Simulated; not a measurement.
# 4-layer 1T-SnBrI (AA) in a perpendicular field, part 2 of 4

Aim: how the 4-layer 1T-SnBrI (AA) screens a field along its normal, and what the field does to its bands. A positive field points along +c.

Plane-wave DFT, PBE-D3(BJ), built-in PAW.

So far. Step 2 (Relaxing the slab): The lattice constant a goes from 4.062 to 4.393 Å.

**3. Single point, field 0, start network**

A sawtooth potential applies the field, turning back in the middle of the vacuum. With the dipole correction the typed value is the field outside the slab. The induced dipole is small, so the SCF threshold is tight.

The cell differs from the one that the last finished run ended in (c 69.449 → 41.520 Å).

Contents of input.yaml:

```yaml
crystal:
  lattice:
    - [4.3925068563, 0.0, 0.0]
    - [-2.1962534281, 3.8040225238, 0.0]
    - [0.0, 0.0, 41.5200721997]
  atoms:
    - { symbol: I, position: [0.6666666667, 0.3333333333, 0.2167626288] }
    - { symbol: Sn, position: [0.0, 0.0, 0.2633077156] }
    - { symbol: Br, position: [0.3333333333, 0.6666666667, 0.3021545674] }
    - { symbol: I, position: [0.6666666667, 0.3333333333, 0.3772918353] }
    - { symbol: Sn, position: [0.0, 0.0, 0.423682445] }
    - { symbol: Br, position: [0.3333333333, 0.6666666667, 0.4624797062] }
    - { symbol: I, position: [0.6666666667, 0.3333333333, 0.5374029112] }
    - { symbol: Sn, position: [0.0, 0.0, 0.5837881102] }
    - { symbol: Br, position: [0.3333333333, 0.6666666667, 0.6225896487] }
    - { symbol: I, position: [0.6666666667, 0.3333333333, 0.6977222566] }
    - { symbol: Sn, position: [0.0, 0.0, 0.7442114378] }
    - { symbol: Br, position: [0.3333333333, 0.6666666667, 0.7832373712] }
kpoints:
  mp_grid: { grid: [12, 12, 1] }
  band_path:
    path: [[0, 0, 0], [0.5, 0, 0], [0.33333333, 0.33333333, 0], [0, 0, 0]]
    npoints: 16
hamiltonian:
  xc: pbe
  dispersion: d3bj
scf:
  occupations: { method: fermi_dirac, width: 0.05 }
  convergence: { dr2_threshold: 1.0e-10 }
efield:
  axis: 3
  dipole_correction: true
  ramp_position: 0.97
  ramp_width: 0.06
  amplitude: 0
output:
  dos: { projected: true, e_range: [-6, 5] }
  bader: true
  write_potential: true
  write_density: true
  volumetric_format: npy
  elf: true
```

Launch:

```
dft run input.yaml --threads 4 --pin off --max-ram 12288MiB --backend cpu --events-out ev --progress --plain --runs-dir out
```

Numbers of over 12 decimals in the logs are rounded to 6 here.

The program printed:

```text
[...]
Crystal: 12 atoms, lattice volume = 693.767 Å³
Basis set: ecut = 420 eV, 13681 PW (Γ)
Bands: 92, of which v1, the nominal top of the filled ones, is band 76 counted from 1 (75 counted from 0)
Symmetry: 6 space group operations
[...]
k-points: 19 of 144 (time reversal used)
[...]
SCF iter   1: F=—  HF=-65291.946317 eV  |F-HF|=—  |Δ(HF+E_count)|=         —  Δρ=9.83e-4  dr2=7.73e-2  ethr=1.77e-3  p=0.002 e·Å  D=6.40e-4 V/Å  ΔV_dip=-0.03 eV  dr2_dipole=4.71e-2  V_vac-E_F(+/−)=5.17/5.19 eV  ⟨swp⟩=12.7  Hψ=8858  notcnv=0
efield: sawtooth ramp at fractional position 0.9700 (set: `efield.ramp_position`, or a place that a band, a saddle search or an elastic batch's reference lends), width 0.0600; the density the first Hamiltonian is built on has a dipole p = 0.002 e·Å; the dipole correction subtracts the counter field D = 6.40e-4 V/Å, which shifts the + side's vacuum level by -0.03 eV against the − side's; the planar-averaged density in the ramp window peaks in size at 4.7e-6 e/Å³
[...]
SCF iter   2: F=—  HF=-65291.938526 eV  |F-HF|=—  |Δ(HF+E_count)|=   7.79e-3  Δρ=1.10e-3  dr2=3.48e-2  ethr=5.08e-5  p=-0.109 e·Å  D=-2.84e-2 V/Å  ΔV_dip=1.18 eV  dr2_dipole=7.37e-3  V_vac-E_F(+/−)=5.62/4.44 eV  ⟨swp⟩=3.0  Hψ=3242  notcnv=0  defer=151
[...]
SCF iter  14: F=-65291.933387 eV  HF=-65291.933387 eV  |F-HF|=1.24e-10  |Δ(HF+E_count)|=  9.46e-11  Δρ=3.31e-8  dr2=4.67e-11  ethr=1.00e-12  p=-0.102 e·Å  D=-2.65e-2 V/Å  ΔV_dip=1.10 eV  dr2_dipole=2.19e-12  V_vac-E_F(+/−)=5.52/4.42 eV  ⟨swp⟩=2.3  Hψ=3275  notcnv=0
SCF 1 converged in 14 iterations: F = -65291.933387 eV  dr2 = 4.67e-11
[...]
NSCF: frozen V_eff on 49 k-points
efield: sawtooth ramp at fractional position 0.9700 (kept from the solve that this one continues, or follows in the run), width 0.0600; the density the first Hamiltonian is built on has a dipole p = -0.102 e·Å; the dipole correction subtracts the counter field D = -2.65e-2 V/Å, which shifts the + side's vacuum level by +1.10 eV against the − side's; the planar-averaged density in the ramp window peaks in size at 1.6e-6 e/Å³
[...]
SCF converged after 14 iterations
Free energy (F): -65291.933387 eV
[...]
Internal energy: -65291.933386 eV  (E = F + TS)
E sigma→0 (E₀):  -65291.933386 eV
Entropy (-TS):   -0.000000 eV (-0.000 meV/atom)
Fermi energy:    1.863707 eV
Dipole field:    D = -0.026549 V/Å  (p = -0.101788 e·Å, saw-weighted, corrected)
Work function:   Φ+ = 5.5224 eV   Φ− = 4.4201 eV
Levels:          The Fermi level and band energies are counted from a zero that moves with the ramp; work functions are not
[...]
--- Band table (eV; the first three rows and the last of 19) ---
  k-point 0: bands = [... 72 lower, 0.2220, 0.2220, 0.5544, 0.9369, 2.4948, 2.8048, 3.0769, 3.3587, ... 12 higher]
  k-point 1: bands = [... 72 lower, 0.1966, 0.3924, 0.6605, 0.9690, 2.7044, 2.9874, 3.2585, 3.5354, ... 12 higher]
  k-point 2: bands = [... 72 lower, 0.1990, 0.4861, 0.7564, 1.0317, 2.9546, 3.2522, 3.5232, 3.6636, ... 12 higher]
  k-point 18: bands = [... 72 lower, 0.0806, 0.4073, 0.6954, 1.0289, 3.6520, 4.0524, 4.0672, 4.3851, ... 12 higher]
--- Bader charges: 12 sites ---
  site symbol  charge [e]  shift [e]
     0      I     -0.4592     0.0000
     1     Sn      1.0224     0.0000
     2     Br     -0.5699     0.0000
     3      I     -0.4499     0.0000
     4     Sn      1.0196     0.0000
     5     Br     -0.5698     0.0000
     6      I     -0.4498     0.0000
     7     Sn      1.0196     0.0000
     8     Br     -0.5697     0.0000
     9      I     -0.4504     0.0000
    10     Sn      1.0231     0.0000
    11     Br     -0.5661     0.0000
  estimated error of the sums over rays = 1.9e-4 e
```

Elapsed: 2.5 min, on 4 threads of Arm Neoverse V1, shared host; peak memory 2.9 GiB; 9.8 min of CPU time.

Numbers from this step:

```yaml
dipole_along_the_normal: -0.1018 e·Å
gap_along_the_path: 1.436 eV
smallest_direct_gap_along_the_path: 1.558 eV
step_between_the_vacuum_levels: 1.102 eV
ionisation_energy_upper_face: 6.327 eV
electron_affinity_upper_face: 4.891 eV
ionisation_energy_lower_face: 5.225 eV
gap_the_smaller_of_path_and_mesh: 1.436 eV
```

Running mean over a fixed 2.7 Å (it still follows the layers) of the planar mean; the ramp of the sawtooth is left out. The electron's electrostatic potential energy less the Fermi level by z:

```csv
z (Å),electron's electrostatic potential energy less the Fermi level (eV)
4,4.42
5,4.42
6,4.37
7,3.57
8,1.46
9,-0.872
10,-1.79
11,-2.61
12,-3.14
13,-1.21
14,0.881
15,0.748
16,-1.27
17,-1.72
18,-2.90
19,-2.35
20,-0.207
21,1.63
22,0.294
23,-1.21
24,-1.71
25,-2.87
26,-1.39
27,0.806
28,1.83
29,-0.175
30,-1.01
31,-1.82
32,-2.25
33,-0.157
34,3.38
35,5.40
36,5.52
37,5.52
38,5.52
```

The density of states has structure finer than the step of the table below, so its rows give means over 0.2 eV, whole bins alone (the curve runs from -6 to 2.63 eV). Peaks (eV: height): -4.40: 20.8, -3.11: 30.5, -2.61: 20.3, -2.55: 26.5, -2.47: 20.9, -2.25: 20.7, 2.27: 24.8.

Density of states against energy, zero at the Fermi level of the run, which the smearing sets inside the gap; means over each step:

```csv
energy (eV),density of states (states/eV a cell)
-5.4,0
-5.2,0.339
-5.0,2.99
-4.8,5.08
-4.6,6.27
-4.4,9.60
-4.2,11.7
-4.0,14.7
-3.8,15.5
-3.6,14.1
-3.4,13.3
-3.2,18.2
-3.0,14.4
-2.8,15.3
-2.6,16.4
-2.4,13.1
-2.2,14.6
-2.0,10.9
-1.8,8.32
-1.6,7.23
-1.4,7.98
-1.2,8.69
-1.0,4.39
-0.8,4.61
-0.6,0
-0.4,0
-0.2,0
0.0,0
0.2,0
0.4,0
0.6,0.0230
0.8,0.291
1.0,0.705
1.2,2.63
1.4,4.29
1.6,6.48
1.8,9.49
2.0,11.5
2.2,15.8
2.4,14.6
```

Projected DOS per atom over height of the atomic layer and energy from the Fermi level. Layers: I Sn Br I Sn Br I Sn Br I Sn Br from below.

Ten even steps from '0' (0.00 states/eV) to '9' (3.77 states/eV), each cell a mean:
```
171191160150
171160150030
161040020000
040010000000
000000000000
000000000000
000000000000
000000000000
000000000211
000000322312
101423101100
322000200702
000401903805
702904503205
904303215327
203215227224
216227214213
226213113111
113123101000
112000000000
000000000000
000000000000
```
Columns: height of the atomic layer (Å) from 9 to 32.5 (not evenly spaced); rows upwards: energy from the Fermi level (eV) from -5.96 to 2.59.

The electronic bands at the labelled points (eV, zero at the Fermi level of the run, which the smearing sets inside the gap):

```csv
point,band 73,band 74,band 75,band 76,band 77,band 78,band 79,band 80
Γ,-1.64,-1.64,-1.31,-0.93,0.63,0.94,1.21,1.49
halfway,-1.77,-1.45,-1.17,-0.85,1.14,1.49,1.78,2.10
M,-1.98,-1.80,-1.55,-1.29,1.34,1.65,1.92,2.22
halfway,-1.82,-1.54,-1.27,-1.03,1.76,1.97,2.22,2.25
K,-1.78,-1.46,-1.17,-0.83,1.79,2.19,2.20,2.52
halfway,-1.62,-1.36,-1.10,-0.82,1.53,1.78,1.90,2.06
Γ,-1.64,-1.64,-1.31,-0.93,0.63,0.94,1.21,1.49
```

ELF in the ca plane at fractional y = 0.000, with atoms of Sn within 0.2 Å of it. It is the smooth field of the valence electrons, not physical close to the nuclei.

Values, 7 rows by 16 columns, each cell a mean:
```
0.00 0.00 0.00 0.00 0.02 0.08 0.30 0.12 0.32 0.05 0.01 0.03 0.15 0.25 0.20 0.24
0.00 0.00 0.00 0.04 0.25 0.36 0.28 0.33 0.24 0.18 0.03 0.28 0.32 0.30 0.31 0.21
0.00 0.00 0.01 0.15 0.58 0.71 0.38 0.14 0.41 0.55 0.08 0.59 0.66 0.24 0.17 0.54
0.00 0.00 0.01 0.20 0.66 0.75 0.47 0.09 0.55 0.65 0.10 0.65 0.72 0.27 0.17 0.67
0.00 0.00 0.01 0.11 0.50 0.65 0.33 0.20 0.32 0.44 0.06 0.52 0.58 0.25 0.20 0.42
0.00 0.00 0.00 0.02 0.14 0.22 0.28 0.32 0.25 0.10 0.02 0.16 0.22 0.31 0.32 0.19
0.00 0.00 0.00 0.00 0.01 0.06 0.29 0.05 0.33 0.05 0.00 0.02 0.15 0.22 0.14 0.26
```
Columns run along c (16.0 Å, from fractional 0.09 to 0.48 of the cell), rows up along a (4.4 Å). Atoms in or near the plane, at fractional coordinates: Sn at (0.26, 0.00), Sn at (0.42, 0.00).

Valence density in the ca plane at fractional y = 0.000, with atoms of Sn within 0.2 Å of it. It is the smooth field of the valence electrons, not physical close to the nuclei.

Ten steps, logarithmic in the rise over the least value, from '0' (0 e/Å³) to '9' (14 e/Å³), each cell a mean:
```
00000000000000000000013689741000000000013689
00000000000000000000012466421000000000012466
00000000000000000000111233211000000000111233
00000000000000000011111111111110000011111111
00000000000000000112211100111111000112211100
00000000000000000112211000011211000112221000
00000000000000000112211000011111000112211100
00000000000000000011111111111110000011111111
00000000000000000001111122111100000001111122
00000000000000000000012345321000000000011345
00000000000000000000013578631000000000012578
00000000000000000000013799742000000000013699
```
Columns run along c (16.0 Å, from fractional 0.05 to 0.43 of the cell), rows up along a (4.4 Å). Atoms in or near the plane, at fractional coordinates: Sn at (0.26, 0.00), Sn at (0.42, 0.00).

Electrostatic potential energy in the ca plane at fractional y = 0.000, with atoms of Sn within 0.2 Å of it. With pseudopotentials it is smooth inside the atoms' cores, unlike the true potential.

Ten even steps from '0' (-13 eV) to '9' (7 eV), each cell a mean:
```
99999999999999999999861299405899999999861199
99999999999999999999873012026899999999874012
99999999999999999999886411367899999999886411
99999999999999999988888766778899999988888766
99999999999999999887788888888889999987778888
99999999999999999876678888888889999876678888
99999999999999999877778888888889999877778888
99999999999999999987788877788889999988788877
99999999999999999998887543578899999998887643
99999999999999999999875100047899999999875100
99999999999999999999862067205899999999872057
99999999999999999999860499604789999999861299
```
Columns run along c (16.0 Å, from fractional 0.05 to 0.43 of the cell; values clipped at the 3rd and 97th percentile), rows up along a (4.4 Å). Atoms in or near the plane, at fractional coordinates: Sn at (0.26, 0.00), Sn at (0.42, 0.00).

The gap is 1.44 eV, with the valence edge 6.33 eV and the conduction edge 4.89 eV under the upper vacuum level. Spin-orbit coupling, left out in this run, matters for the bands of elements this heavy.

**4. Single point, field 0.1 V/Å**

input.yaml: that of step 3 with these lines changed.

```diff
@@ -34,6 +34,4 @@
   ramp_width: 0.06
-  amplitude: 0
+  amplitude: 0.1
 output:
-  dos: { projected: true, e_range: [-6, 5] }
-  bader: true
   write_potential: true
@@ -41,2 +39 @@
   volumetric_format: npy
-  elf: true
```

The program printed:

```text
[...]
Crystal: 12 atoms, lattice volume = 693.767 Å³
Basis set: ecut = 420 eV, 13681 PW (Γ)
Bands: 92, of which v1, the nominal top of the filled ones, is band 76 counted from 1 (75 counted from 0)
Symmetry: 6 space group operations
[...]
k-points: 19 of 144 (time reversal used)
[...]
k-point 0: bands = [... 72 lower, 0.4086, 0.4086, 0.5873, 1.0817, 2.2871, 2.7303, 3.1382, 3.3805, ... 12 higher]
  k-point 1: bands = [... 72 lower, 0.3541, 0.3836, 0.7261, 1.1358, 2.4957, 2.9113, 3.3138, 3.3465, ... 12 higher]
  k-point 2: bands = [... 72 lower, 0.3180, 0.4140, 0.8201, 1.2240, 2.7505, 3.1810, 3.4524, 3.5889, ... 12 higher]
  k-point 18: bands = [... 72 lower, -0.0929, 0.3354, 0.7509, 1.2092, 3.4686, 3.8806, 3.9957, 4.3254, ... 12 higher]
[key lines of the parts left out:]
SCF converged after 15 iterations
Free energy (F): -65291.932962 eV
Fermi energy:    1.855974 eV
Dipole field:    D = 0.024349 V/Å  (p = 0.093353 e·Å, saw-weighted, corrected)
```

It took 2.4 min on 4 threads; peak memory 2.5 GiB.

The dipole is 0.0934 e·Å, 0.195 e·Å from its value without field, and the gap 1.029 eV.

**5. Single point, field -0.1 V/Å**

input.yaml: that of step 4 with these lines changed.

```diff
@@ -34,3 +34,3 @@
   ramp_width: 0.06
-  amplitude: 0.1
+  amplitude: -0.1
 output:
```

The program printed:

```text
[...]
Crystal: 12 atoms, lattice volume = 693.767 Å³
Basis set: ecut = 420 eV, 13681 PW (Γ)
Bands: 92, of which v1, the nominal top of the filled ones, is band 76 counted from 1 (75 counted from 0)
Symmetry: 6 space group operations
[...]
k-points: 19 of 144 (time reversal used)
[...]
k-point 0: bands = [... 72 lower, 0.0343, 0.2297, 0.5465, 0.8237, 2.6926, 2.8738, 3.0176, 3.1781, ... 12 higher]
  k-point 1: bands = [... 72 lower, 0.1842, 0.4242, 0.6209, 0.8299, 2.9046, 3.0601, 3.1976, 3.3500, ... 12 higher]
  k-point 2: bands = [... 72 lower, 0.3979, 0.5562, 0.6939, 0.8496, 3.1474, 3.3178, 3.4587, 3.6213, ... 12 higher]
  k-point 18: bands = [... 72 lower, 0.2476, 0.4649, 0.6562, 0.8710, 3.8069, 4.0820, 4.2231, 4.3551, ... 12 higher]
[key lines of the parts left out:]
SCF converged after 14 iterations
Free energy (F): -65291.953314 eV
Fermi energy:    1.872584 eV
Dipole field:    D = -0.077395 V/Å  (p = -0.296732 e·Å, saw-weighted, corrected)
```

Run time: 2.2 min. Hardware: 4 threads; peak memory 2.5 GiB; 8.9 min of CPU time.

The dipole is -0.297 e·Å, -0.195 e·Å from its value without field, and the gap 1.822 eV.

**6. Single point, field 0.2 V/Å**

input.yaml: that of step 5 with these lines changed.

```diff
@@ -34,3 +34,3 @@
   ramp_width: 0.06
-  amplitude: -0.1
+  amplitude: 0.2
 output:
```

The program printed:

```text
[...]
Crystal: 12 atoms, lattice volume = 693.767 Å³
Basis set: ecut = 420 eV, 13681 PW (Γ)
Bands: 92, of which v1, the nominal top of the filled ones, is band 76 counted from 1 (75 counted from 0)
Symmetry: 6 space group operations
[...]
k-points: 19 of 144 (time reversal used)
[...]
k-point 0: bands = [... 72 lower, 0.5905, 0.5905, 0.6368, 1.2394, 2.0800, 2.6563, 3.1722, 3.1722, ... 12 higher]
  k-point 1: bands = [... 72 lower, 0.3762, 0.5662, 0.8009, 1.3108, 2.2883, 2.8338, 3.1326, 3.2387, ... 12 higher]
  k-point 2: bands = [... 72 lower, 0.3459, 0.5017, 0.8833, 1.4150, 2.5465, 3.1088, 3.2426, 3.4004, ... 12 higher]
  k-point 18: bands = [... 72 lower, 0.0768, 0.2618, 0.8083, 1.3937, 3.2760, 3.6847, 3.9289, 4.1165, ... 12 higher]
[key lines of the parts left out:]
SCF converged after 15 iterations
Free energy (F): -65291.952079 eV
Fermi energy:    1.848309 eV
Dipole field:    D = 0.075471 V/Å  (p = 0.289356 e·Å, saw-weighted, corrected)
```

It took 2.1 min on 4 threads; peak memory 2.5 GiB.

The dipole is 0.289 e·Å, 0.391 e·Å from its value without field, and the gap 0.628 eV.

**7. Atoms held, field -0.2 V/Å**

input.yaml: that of step 6 with these lines changed.

```diff
@@ -34,3 +34,3 @@
   ramp_width: 0.06
-  amplitude: 0.2
+  amplitude: -0.2
 output:
```

The program printed:

```text
[...]
Crystal: 12 atoms, lattice volume = 693.767 Å³
Basis set: ecut = 420 eV, 13681 PW (Γ)
Bands: 92, of which v1, the nominal top of the filled ones, is band 76 counted from 1 (75 counted from 0)
Symmetry: 6 space group operations
[...]
k-points: 19 of 144 (time reversal used)
[...]
k-point 0: bands = [... 72 lower, -0.0957, 0.2401, 0.5529, 0.7798, 2.8175, 2.8968, 2.9959, 3.0771, ... 12 higher]
  k-point 1: bands = [... 72 lower, 0.2500, 0.4271, 0.6253, 0.7712, 3.0289, 3.0916, 3.1709, 3.2429, ... 12 higher]
  k-point 2: bands = [... 72 lower, 0.5280, 0.5819, 0.6657, 0.7485, 3.2609, 3.3370, 3.4353, 3.5172, ... 12 higher]
  k-point 18: bands = [... 72 lower, 0.3272, 0.4816, 0.6585, 0.7982, 3.8827, 4.0852, 4.2880, 4.3519, ... 12 higher]
[key lines of the parts left out:]
SCF converged after 15 iterations
Free energy (F): -65291.992729 eV
Fermi energy:    1.885376 eV
Dipole field:    D = -0.128211 V/Å  (p = -0.491562 e·Å, saw-weighted, corrected)
```

Wall time 2.1 min (4 threads); peak memory 2.5 GiB; 8.4 min of CPU time.

The dipole is -0.492 e·Å, -0.390 e·Å from its value without field, and the gap 2.019 eV.

**8. Atoms held, field 0.35 V/Å**

input.yaml: that of step 7 with these lines changed.

```diff
@@ -32,6 +32,8 @@
   dipole_correction: true
-  ramp_position: 0.97
-  ramp_width: 0.06
-  amplitude: -0.2
+  ramp_position: 0.9594
+  ramp_width: 0.0766
+  amplitude: 0.35
 output:
+  dos: { projected: true, e_range: [-6, 5] }
+  bader: true
   write_potential: true
@@ -39 +41,2 @@
   volumetric_format: npy
+  elf: true
```

The program printed:

```text
[...]
Crystal: 12 atoms, lattice volume = 693.767 Å³
Basis set: ecut = 420 eV, 13681 PW (Γ)
Bands: 92, of which v1, the nominal top of the filled ones, is band 76 counted from 1 (75 counted from 0)
Symmetry: 6 space group operations
[...]
k-points: 19 of 144 (time reversal used)
[...]
0      I     -0.4813     0.0000
     1     Sn      1.0222     0.0000
     2     Br     -0.5598     0.0000
     3      I     -0.4621     0.0000
     4     Sn      1.0216     0.0000
     5     Br     -0.5598     0.0000
     6      I     -0.4618     0.0000
     7     Sn      1.0217     0.0000
     8     Br     -0.5597     0.0000
     9      I     -0.4618     0.0000
    10     Sn      1.0269     0.0000
    11     Br     -0.5463     0.0000
  estimated error of the sums over rays = 2.0e-4 e
[key lines of the parts left out:]
SCF converged after 16 iterations
Free energy (F): -65292.018645 eV
Fermi energy:    1.864373 eV
Dipole field:    D = 0.157746 V/Å  (p = 0.604797 e·Å, saw-weighted, corrected)
```

It took 2.5 min on 4 threads; peak memory 2.9 GiB; 10 min of CPU time.

The dipole is 0.605 e·Å, 0.707 e·Å from its value without field, and the gap 0.244 eV.

[end of part 2 of 4]

[Logs are printed without paths, hosts, clocks, repeated set-up lines and the standing remarks that a program may print on its own settings, such as how far it seeks lower states.]

[Hosts, paths, dates, database ids (printed as entryN), source tags and the programs' standing remarks are cut or masked in the printed files.]

[Maps of the electrostatic potential energy from the program leave out the sawtooth potential of an applied field or a dipole correction, so their vacuum need not be flat; planar profiles and work functions include it.]

[The density of states shown here was stored with 400 of the rows of the run's finer table, so its peaks can read low, often by over a quarter, or be missed, and its means over a window can be off by a tenth or more.]
